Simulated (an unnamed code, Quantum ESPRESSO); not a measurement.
# Au(111), 5 layers against a metal electrode, part 2 of 5

How does the Fermi level of Au(111), 5 layers move as charge is added against a counter-electrode?

Quantum ESPRESSO 7.5; plane-wave DFT, PBE, GBRV ultrasoft pseudopotentials; geometry by the unnamed code with PAW datasets.

So far. Step 2 (Relaxation with the unnamed code): The relaxation lowers the energy by 11 meV an atom. Held were the atoms numbered 1, 2 and 3; the forces quoted are those on the free ones.

### 3. Self-consistent run: charge -0.0216 e

ESM with bc3 puts vacuum below and a metal electrode at the cell's upper end, z = c/2, which holds the counter charge and sets the zero of potential. tot_charge counts missing electrons, so a negative value adds electrons. The energies and forces that the log prints for charged cells are not used here.

Level of this step: plane-wave DFT, PBE, GBRV ultrasoft pseudopotentials (Quantum ESPRESSO 7.5).

q0.in

```
&control
  prefix = 'q0'
  outdir = './out'
  pseudo_dir = './pseudo'
  calculation = 'scf'
  tprnfor = .true.
/
&system
  ibrav = 0
  nat = 5
  ntyp = 1
  ecutwfc = 40
  ecutrho = 200
  occupations = 'smearing'
  smearing = 'mv'
  degauss = 0.02
  assume_isolated = 'esm'
  esm_bc = 'bc3'
  tot_charge = -0.0216
/
&electrons
  conv_thr = 1e-08
  mixing_beta = 0.4
  electron_maxstep = 120
  mixing_mode = 'local-TF'
/
ATOMIC_SPECIES
  Au  196.9666  au_pbe_v1.uspp.F.UPF
CELL_PARAMETERS angstrom
  2.88499566719813 0.00000000000000 0.00000000000000
  1.44249783359907 2.49847953760162 0.00000000000000
  0.00000000000000 0.00000000000000 24.42235639320000
ATOMIC_POSITIONS crystal
  Au  0.666666666667 0.666666666667 -0.136902046916
  Au  0.000000000000 0.000000000000 -0.040449883916
  Au  0.333333333333 0.333333333333 0.056002278984
  Au  0.666666666667 0.666666666667 0.156679391927
  Au  -0.000000000000 -0.000000000000 0.259740316562
K_POINTS automatic
  12 12 1 0 0 0
```

Launch:

```sh
$ OMP_NUM_THREADS=1 mpirun -n 4 pw.x -nk 4 -in q0.in > q0.out
```

Log:

```text
Program PWSCF v.7.5 starts
[citation notice left out]

     Parallel version (MPI & OpenMP), running on       4 processor cores
     Number of MPI processes:                 4
     Threads/MPI process:                     1

     MPI processes distributed on     1 nodes
[...]
Current dimensions of program PWSCF are:
     Max number of different atomic species (ntypx) = 10
     Max number of k-points (npk) =  40000
     Max angular momentum in pseudopotentials (lmaxx) =  4
     Message from routine setup:
     using ibrav=0 with symmetry is DISCOURAGED, use correct ibrav instead

     K-points division:     npool     =       4
     Subspace diagonalization in iterative solution of the eigenvalue problem:
     a serial algorithm will be used

     G-vector sticks info
     --------------------
     sticks:   dense  smooth     PW     G-vecs:    dense   smooth      PW
     Sum         421     313    109                56919    40301    7581

     Using Slab Decomposition

     bravais-lattice index     =            0
     lattice parameter (alat)  =       5.4519  a.u.
     unit-cell volume          =    1187.9691 (a.u.)^3
     number of atoms/cell      =            5
     number of atomic types    =            1
     number of electrons       =        55.02
     number of Kohn-Sham states=           33
     kinetic-energy cutoff     =      40.0000  Ry
     charge density cutoff     =     200.0000  Ry
     scf convergence threshold =      1.0E-08
     mixing beta               =       0.4000
     number of iterations used =            8  local-TF  mixing
     Exchange-correlation= SLA  PW   PBE  PBE
                           (   1   4   3   4   0   0   0)

     Effective Screening Medium Method
     =================================
     Boundary Conditions: Vacuum-Slab-Metal
     total charge in unit cell        =  -0.0216
     grid points for fit at edges     =        4

     celldm(1)=   5.451852  celldm(2)=   0.000000  celldm(3)=   0.000000
     celldm(4)=   0.000000  celldm(5)=   0.000000  celldm(6)=   0.000000

     crystal axes: (cart. coord. in units of alat)
               a(1) = (   1.000000   0.000000   0.000000 )
               a(2) = (   0.500000   0.866025   0.000000 )
               a(3) = (   0.000000   0.000000   8.465301 )

     reciprocal axes: (cart. coord. in units 2 pi/alat)
               b(1) = (  1.000000 -0.577350  0.000000 )
               b(2) = (  0.000000  1.154701  0.000000 )
               b(3) = (  0.000000  0.000000  0.118129 )

     PseudoPot. # 1 for Au read from file:
     ./pseudo/au_pbe_v1.uspp.F.UPF
     Pseudo is Ultrasoft + core correction, Zval = 11.0
     Generated by new atomic code, or converted to UPF format
     Using radial grid of  985 points,  7 beta functions with:
                l(1) =   0
                l(2) =   0
                l(3) =   1
                l(4) =   1
                l(5) =   2
                l(6) =   2
                l(7) =   3
     Q(r) pseudized with  6 coefficients,  rinner =    1.900   1.900   1.900
                                                       1.900   1.900   1.900
                                                       1.900

     atomic species   valence    mass     pseudopotential
     Au               11.00   196.96660     Au( 1.00)

      6 Sym. Ops. (no inversion) found

   Cartesian axes

     site n.     atom                  positions (alat units)
         1        Au     tau(   1) = (   1.0000000   0.5773503  -1.1589170  )
         2        Au     tau(   2) = (   0.0000000   0.0000000  -0.3424204  )
         3        Au     tau(   3) = (   0.5000000   0.2886751   0.4740761  )
         4        Au     tau(   4) = (   1.0000000   0.5773503   1.3263382  )
         5        Au     tau(   5) = (   0.0000000   0.0000000   2.1987799  )

     number of k points=    19  Marzari-Vanderbilt smearing, width (Ry)=  0.0200
                       cart. coord. in units 2pi/alat
        k(    1) = (   0.0000000   0.0000000   0.0000000), wk =   0.0138889
        k(    2) = (   0.0000000   0.0962250   0.0000000), wk =   0.0833333
        k(    3) = (   0.0000000   0.1924501   0.0000000), wk =   0.0833333
        k(    4) = (   0.0000000   0.2886751   0.0000000), wk =   0.0833333
        k(    5) = (   0.0000000   0.3849002   0.0000000), wk =   0.0833333
        k(    6) = (   0.0000000   0.4811252   0.0000000), wk =   0.0833333
        k(    7) = (   0.0000000  -0.5773503   0.0000000), wk =   0.0416667
        k(    8) = (   0.0833333   0.1443376   0.0000000), wk =   0.0833333
        k(    9) = (   0.0833333   0.2405626   0.0000000), wk =   0.1666667
        k(   10) = (   0.0833333   0.3367877   0.0000000), wk =   0.1666667
[...]
k(   19) = (   0.3333333  -0.5773503   0.0000000), wk =   0.0277778

     Dense  grid:    56919 G-vectors     FFT dimensions: (  25,  25, 216)

     Smooth grid:    40301 G-vectors     FFT dimensions: (  24,  24, 192)

     Check: negative core charge=   -0.000006

     Initial potential from superposition of free atoms

     starting charge      54.9994, renormalised to      55.0216

     negative rho (up, down):  3.960E-05 0.000E+00
     Starting wfcs are   45 randomized atomic wfcs

     Self-consistent Calculation

     iteration #  1     ecut=    40.00 Ry     beta= 0.40
     Davidson diagonalization with overlap
     ethr =  1.00E-02,  avg # of iterations =  4.7

     negative rho (up, down):  4.584E-03 0.000E+00

     total energy              =    -574.80595972 Ry
     estimated scf accuracy    <       3.06201895 Ry

     iteration #  2     ecut=    40.00 Ry     beta= 0.40
[...]
negative rho (up, down):  9.869E-03 0.000E+00

[...]
total energy              =    -574.81583234 Ry
     estimated scf accuracy    <       0.58858186 Ry

     iteration #  3     ecut=    40.00 Ry     beta= 0.40
[...]
negative rho (up, down):  1.509E-02 0.000E+00

[...]
total energy              =    -574.83054529 Ry
     estimated scf accuracy    <       0.07326330 Ry

     iteration #  4     ecut=    40.00 Ry     beta= 0.40
[...]
c_bands:  2 eigenvalues not converged
     c_bands:  2 eigenvalues not converged
     c_bands:  1 eigenvalues not converged
[...]
negative rho (up, down):  5.299E-03 0.000E+00

[...]
total energy              =    -574.90004558 Ry
     estimated scf accuracy    <       0.00171931 Ry

     iteration # 10     ecut=    40.00 Ry     beta= 0.40
[...]
c_bands:  1 eigenvalues not converged
[...]
negative rho (up, down):  4.496E-03 0.000E+00

[...]
total energy              =    -574.89929154 Ry
     estimated scf accuracy    <       0.00096233 Ry

     iteration # 11     ecut=    40.00 Ry     beta= 0.40
[...]
c_bands:  1 eigenvalues not converged
[...]
negative rho (up, down):  3.713E-04 0.000E+00

[...]
total energy              =    -574.89856087 Ry
     estimated scf accuracy    <       0.00036415 Ry

     iteration # 12     ecut=    40.00 Ry     beta= 0.40
[...]
c_bands:  2 eigenvalues not converged
     c_bands:  2 eigenvalues not converged
     c_bands:  1 eigenvalues not converged
     c_bands:  1 eigenvalues not converged
[...]
negative rho (up, down):  6.029E-04 0.000E+00

[...]
total energy              =    -574.89877351 Ry
     estimated scf accuracy    <       0.00004654 Ry

     iteration # 13     ecut=    40.00 Ry     beta= 0.40
[...]
c_bands:  1 eigenvalues not converged
[...]
negative rho (up, down):  1.650E-04 0.000E+00

[...]
total energy              =    -574.89885018 Ry
     estimated scf accuracy    <       0.00007365 Ry

     iteration # 14     ecut=    40.00 Ry     beta= 0.40
[...]
c_bands:  1 eigenvalues not converged
[...]
negative rho (up, down):  3.991E-04 0.000E+00

[...]
total energy              =    -574.89944418 Ry
     estimated scf accuracy    <       0.00016100 Ry

[...]
iteration # 19     ecut=    40.00 Ry     beta= 0.40
[...]
negative rho (up, down):  1.314E-04 0.000E+00

[...]
total energy              =    -574.89895084 Ry
     estimated scf accuracy    <       0.00000113 Ry

     iteration # 20     ecut=    40.00 Ry     beta= 0.40
[...]
negative rho (up, down):  1.202E-04 0.000E+00

[...]
total energy              =    -574.89897520 Ry
     estimated scf accuracy    <       0.00000062 Ry

     iteration # 21     ecut=    40.00 Ry     beta= 0.40
[...]
negative rho (up, down):  6.684E-05 0.000E+00

[...]
total energy              =    -574.89903937 Ry
     estimated scf accuracy    <       0.00000035 Ry

     iteration # 22     ecut=    40.00 Ry     beta= 0.40
[...]
c_bands:  1 eigenvalues not converged
[...]
negative rho (up, down):  6.120E-05 0.000E+00

[...]
total energy              =    -574.89904579 Ry
     estimated scf accuracy    <       0.00000020 Ry

     iteration # 23     ecut=    40.00 Ry     beta= 0.40
[...]
negative rho (up, down):  5.390E-05 0.000E+00

[...]
total energy              =    -574.89905657 Ry
     estimated scf accuracy    <       0.00000006 Ry

     iteration # 24     ecut=    40.00 Ry     beta= 0.40
[...]
negative rho (up, down):  5.498E-05 0.000E+00

[...]
total energy              =    -574.89905146 Ry
     estimated scf accuracy    <       0.00000022 Ry

     iteration # 25     ecut=    40.00 Ry     beta= 0.40
[...]
negative rho (up, down):  5.380E-05 0.000E+00

[...]
total energy              =    -574.89904868 Ry
     estimated scf accuracy    <       0.00000004 Ry

     iteration # 26     ecut=    40.00 Ry     beta= 0.40
[...]
negative rho (up, down):  5.355E-05 0.000E+00

[...]
End of self-consistent calculation

          k = 0.0000 0.0000 0.0000 (  5193 PWs)   bands (ev):

   -12.3275 -11.4310 -10.5250 -10.0946  -9.8908  -7.7127  -7.6014  -7.5489
    -7.5489  -7.4250  -7.4250  -7.2972  -7.2972  -7.2020  -7.0577  -7.0577
    -6.8300  -6.8300  -6.1290  -6.0741  -6.0741  -5.8723  -5.8723  -5.5161
    -5.5161  -5.1014  -5.1014  -4.9435  -4.9435  -3.9618  -3.0071   0.3307
     1.4747

          k = 0.0000 0.0962 0.0000 (  5159 PWs)   bands (ev):

   -12.1147 -11.2213 -10.3175  -9.9042  -9.6903  -7.8148  -7.7055  -7.6255
    -7.4378  -7.4177  -7.3605  -7.3168  -7.2568  -7.1663  -7.0829  -6.9350
    -6.9034  -6.7040  -6.5437  -6.1736  -6.1561  -5.8693  -5.8270  -5.5224
    -5.4882  -5.3600  -5.1059  -4.9386  -4.9327  -3.5226  -2.3856   0.4833
     1.5052

          k = 0.0000 0.1925 0.0000 (  5135 PWs)   bands (ev):

   -11.5155 -10.6486  -9.7775  -9.4193  -9.1724  -8.1431  -7.9048  -7.8257
    -7.5850  -7.4723  -7.3001  -7.1678  -7.1162  -7.0348  -7.0098  -6.9227
    -6.7931  -6.6279  -6.4096  -6.3897  -6.1836  -6.0759  -5.8748  -5.8410
    -5.5423  -5.3706  -5.1224  -4.9254  -4.3766  -2.7751  -1.1424   0.9411
     1.8737

          k = 0.0000 0.2887 0.0000 (  5078 PWs)   bands (ev):

   -10.6923  -9.9594  -9.3274  -9.0206  -8.7271  -8.5252  -8.1136  -7.9188
    -7.7110  -7.4748  -7.3417  -7.1436  -7.0371  -6.9305  -6.7222  -6.5839
    -6.5572  -6.4168  -6.2549  -6.2155  -5.9863  -5.8737  -5.7987  -5.6450
    -5.5209  -5.1475  -5.0618  -4.9080  -3.7632  -2.0162   0.2679   1.7122
     2.5716

          k = 0.0000 0.3849 0.0000 (  5092 PWs)   bands (ev):

   -10.0581  -9.6054  -9.3312  -9.1074  -8.8840  -8.7056  -8.3979  -7.8364
    -7.6331  -7.4023  -7.1552  -7.0987  -7.0120  -6.5528  -6.4306  -6.0318
    -6.0103  -5.8892  -5.6587  -5.5999  -5.5136  -5.4900  -5.3557  -5.2334
    -5.1524  -5.0126  -4.8646  -4.5637  -2.9830  -1.1449   1.5752   2.7874
     3.5817

          k = 0.0000 0.4811 0.0000 (  5034 PWs)   bands (ev):

    -9.8958  -9.6611  -9.3739  -9.3087  -9.0688  -8.8228  -8.5963  -7.9351
    -7.6485  -7.5568  -7.2700  -6.8553  -6.6225  -6.5459  -5.9716  -5.8196
    -5.4925  -5.3742  -5.1036  -5.0463  -5.0307  -4.9233  -4.8225  -4.6461
    -4.4950  -4.4448  -3.9275  -3.3000  -1.7873   0.0281   0.7805   1.4629
     2.3557

[...]
the Fermi energy is    -2.9856 ev

!    total energy              =    -574.89904609 Ry
     estimated scf accuracy    <          4.4E-09 Ry
     smearing contrib. (-TS)   =      -0.00034972 Ry
     internal energy E=F+TS    =    -574.89869637 Ry

     The total energy is F=E-TS. E is the sum of the following terms:
     one-electron contribution =  -48964.92849422 Ry
     hartree contribution      =   24514.40112512 Ry
     xc contribution           =    -311.15539783 Ry
     ewald contribution        =   24186.78407057 Ry

     convergence has been achieved in  26 iterations

     negative rho (up, down):  5.355E-05 0.000E+00

     Forces acting on atoms (cartesian axes, Ry/au):

     atom    1 type  1   force =     0.00000000    0.00000000   -0.01926826
     atom    2 type  1   force =     0.00000000    0.00000000    0.00516990
     atom    3 type  1   force =     0.00000000    0.00000000    0.01391147
     atom    4 type  1   force =     0.00000000    0.00000000   -0.00003949
     atom    5 type  1   force =     0.00000000    0.00000000    0.00041107

     Total force =     0.024325     Total SCF correction =     0.000499

[...]
=------------------------------------------------------------------------------=
   JOB DONE.
=------------------------------------------------------------------------------=
[...]
```

Numbers from this step:

- Fermi energy: -2.986 eV
- vacuum line at the lower end of the cell, over the Fermi level: 5.212 eV
- slope of the potential above: -0.5399 eV/Å
- vacuum line at the upper end of the cell, over the Fermi level: 2.987 eV

The potential energy, planar mean oscillates, so the rows of the table below give means over windows of 1.24 Å about each position, cut where the curve ends. Its maxima inside the range that stand out by 2 % of the span (Å: eV): -3.4: -1.82, -2.1: 0.440, -1.0: -2.17, 0.2: 0.370, 1.4: -2.06, 2.6: 1.10, 3.8: -2.08, 5.1: 1.58, 6.3: -1.65, 8.5: 4.80. Its minima: -3.7: -2.49, -2.9: -2.65, -1.5: -3.00, -0.6: -2.99, 0.9: -2.90, 1.8: -2.88, 3.4: -2.85, 4.3: -2.84, 5.9: -2.43, 6.8: -2.32.

Electrostatic potential energy of an electron; zero at the Fermi level. Table of potential energy, planar mean by z; means over each step:

```tsv
z (Å)	potential energy, planar mean (eV)
-11.59	5.21
-10.35	5.21
-9.11	5.21
-7.87	5.21
-6.63	5.20
-5.39	4.87
-4.15	0.0289
-2.91	-1.80
-1.67	-1.61
-0.43	-1.85
0.81	-1.78
2.05	-1.33
3.29	-1.67
4.53	-1.14
5.77	-1.17
7.01	-0.455
8.25	4.55
9.49	4.43
10.73	3.79
11.97	3.25
```

Routines nest. By routine:

```tsv
routine	calls
PWSCF	1
electrons	1
c_bands	26
cegterg	130
h_psi	1221
fftw	36604
vloc_psi	1221
sum_band	26
mix_rho	26
calbec	1371
add_vuspsi	1221
s_psi	1221
h_psi:calbec	1221
ffts	3128
```

The run needed 26 iterations to bring the estimated error under 1e-08 Ry.

Inside the slab this potential holds the local part of the pseudopotentials, which can be repulsive at the nuclei; only its value in the vacuum has a meaning of its own.

Gauss's law asks for a slope of 180.95 q/A = -0.542 eV/Å in the gap; the run gives -0.540.

### 4. Self-consistent run: charge -0.0108 e

The charge is stepped; where the run before has converged, its density is the start.

q1.in, as its differences from the input of step 3:

```diff
@@ -1,3 +1,3 @@
 &control
-  prefix = 'q0'
+  prefix = 'q1'
   outdir = './out'
@@ -18,3 +18,3 @@
   esm_bc = 'bc3'
-  tot_charge = -0.0216
+  tot_charge = -0.0108
 /
@@ -25,2 +25,3 @@
   mixing_mode = 'local-TF'
+  startingpot = 'file'
 /
```

Launch:

```sh
$ cp -r out/q0.save out/q1.save
$ OMP_NUM_THREADS=1 mpirun -n 4 pw.x -nk 4 -in q1.in > q1.out
```

Log:

```text
[banner, memory and clock lines left out]
Program PWSCF v.7.5 starts
[...]
Message from routine setup:
[...]
number of electrons       =        55.01
     number of Kohn-Sham states=           33
     kinetic-energy cutoff     =      40.0000  Ry
     charge density cutoff     =     200.0000  Ry
[...]
number of k points=    19  Marzari-Vanderbilt smearing, width (Ry)=  0.0200
[...]
Dense  grid:    56919 G-vectors     FFT dimensions: (  25,  25, 216)
[...]
The initial density is read from file :
[...]
negative rho (up, down):  5.354E-05 0.000E+00
     Starting wfcs are   45 randomized atomic wfcs
[...]
negative rho (up, down):  8.698E-05 0.000E+00
[...]
estimated scf accuracy    <       0.54556135 Ry
[...]
negative rho (up, down):  3.077E-04 0.000E+00
[...]
estimated scf accuracy    <       0.20212697 Ry
[...]
negative rho (up, down):  2.057E-04 0.000E+00
[...]
estimated scf accuracy    <       0.00499396 Ry
[...]
negative rho (up, down):  2.083E-06 0.000E+00
[...]
estimated scf accuracy    <       0.00277422 Ry
[...]
negative rho (up, down):  7.111E-08 0.000E+00
[...]
estimated scf accuracy    <       0.00076350 Ry
[...]
negative rho (up, down):  6.340E-08 0.000E+00
[...]
estimated scf accuracy    <       0.00061948 Ry
[...]
negative rho (up, down):  6.831E-08 0.000E+00
[...]
estimated scf accuracy    <       0.00054478 Ry
[...]
negative rho (up, down):  2.731E-08 0.000E+00
[...]
estimated scf accuracy    <       0.00087500 Ry
[...]
negative rho (up, down):  1.121E-07 0.000E+00
[...]
estimated scf accuracy    <       0.00062288 Ry
[...]
negative rho (up, down):  2.645E-07 0.000E+00
[...]
estimated scf accuracy    <       0.00019339 Ry
[...]
negative rho (up, down):  1.980E-07 0.000E+00
[...]
estimated scf accuracy    <       0.00004425 Ry
[...]
negative rho (up, down):  1.801E-07 0.000E+00
[...]
estimated scf accuracy    <       0.00002815 Ry
[...]
negative rho (up, down):  1.645E-07 0.000E+00
[...]
estimated scf accuracy    <       0.00002966 Ry
[...]
negative rho (up, down):  4.679E-07 0.000E+00
[...]
estimated scf accuracy    <       0.00001957 Ry
[...]
negative rho (up, down):  9.794E-06 0.000E+00
[...]
estimated scf accuracy    <       0.00000943 Ry
[...]
negative rho (up, down):  3.658E-06 0.000E+00
[...]
estimated scf accuracy    <       0.00000851 Ry
[...]
negative rho (up, down):  3.340E-05 0.000E+00
[...]
estimated scf accuracy    <       0.00000330 Ry
[...]
negative rho (up, down):  6.146E-05 0.000E+00
[...]
estimated scf accuracy    <       0.00000475 Ry
[...]
negative rho (up, down):  4.539E-05 0.000E+00
[...]
estimated scf accuracy    <       0.00000104 Ry
[...]
negative rho (up, down):  4.491E-05 0.000E+00
[...]
estimated scf accuracy    <       0.00000008 Ry
[...]
negative rho (up, down):  4.987E-05 0.000E+00
[...]
estimated scf accuracy    <       0.00000011 Ry
[...]
negative rho (up, down):  5.298E-05 0.000E+00
[...]
estimated scf accuracy    <       0.00000003 Ry
[...]
negative rho (up, down):  5.751E-05 0.000E+00
[...]
the Fermi energy is    -4.1539 ev
!    total energy              =    -574.89608805 Ry
     estimated scf accuracy    <          7.4E-09 Ry
     smearing contrib. (-TS)   =      -0.00033544 Ry
     internal energy E=F+TS    =    -574.89575260 Ry
[...]
one-electron contribution =  -48960.23531713 Ry
     hartree contribution      =   24509.70665390 Ry
     xc contribution           =    -311.15115993 Ry
     ewald contribution        =   24186.78407057 Ry
     convergence has been achieved in  23 iterations
     negative rho (up, down):  5.751E-05 0.000E+00
[...]
Total force =     0.024471     Total SCF correction =     0.000623
[...]
```

This step gave:

- Fermi energy: -4.154 eV
- vacuum line at the lower end of the cell, over the Fermi level: 5.220 eV
- slope of the potential above: -0.2699 eV/Å
- vacuum line at the upper end of the cell, over the Fermi level: 4.155 eV

The electrode's potential over the Fermi level goes from 2.987 to 4.155 eV, the far face's from 5.212 to 5.220 eV.

(Part 2 of 5 ends here.)

[Logs are printed without paths, hosts, clocks, repeated set-up lines and the standing remarks that a program may print on its own settings, such as how far it seeks lower states.]

[Hosts, paths, dates, database ids (printed as entryN), source tags and the programs' standing remarks are cut or masked in the printed files.]

[Maps of the electrostatic potential energy from the unnamed code leave out the sawtooth potential of an applied field or a dipole correction, so their vacuum need not be flat; planar profiles and work functions include it.]
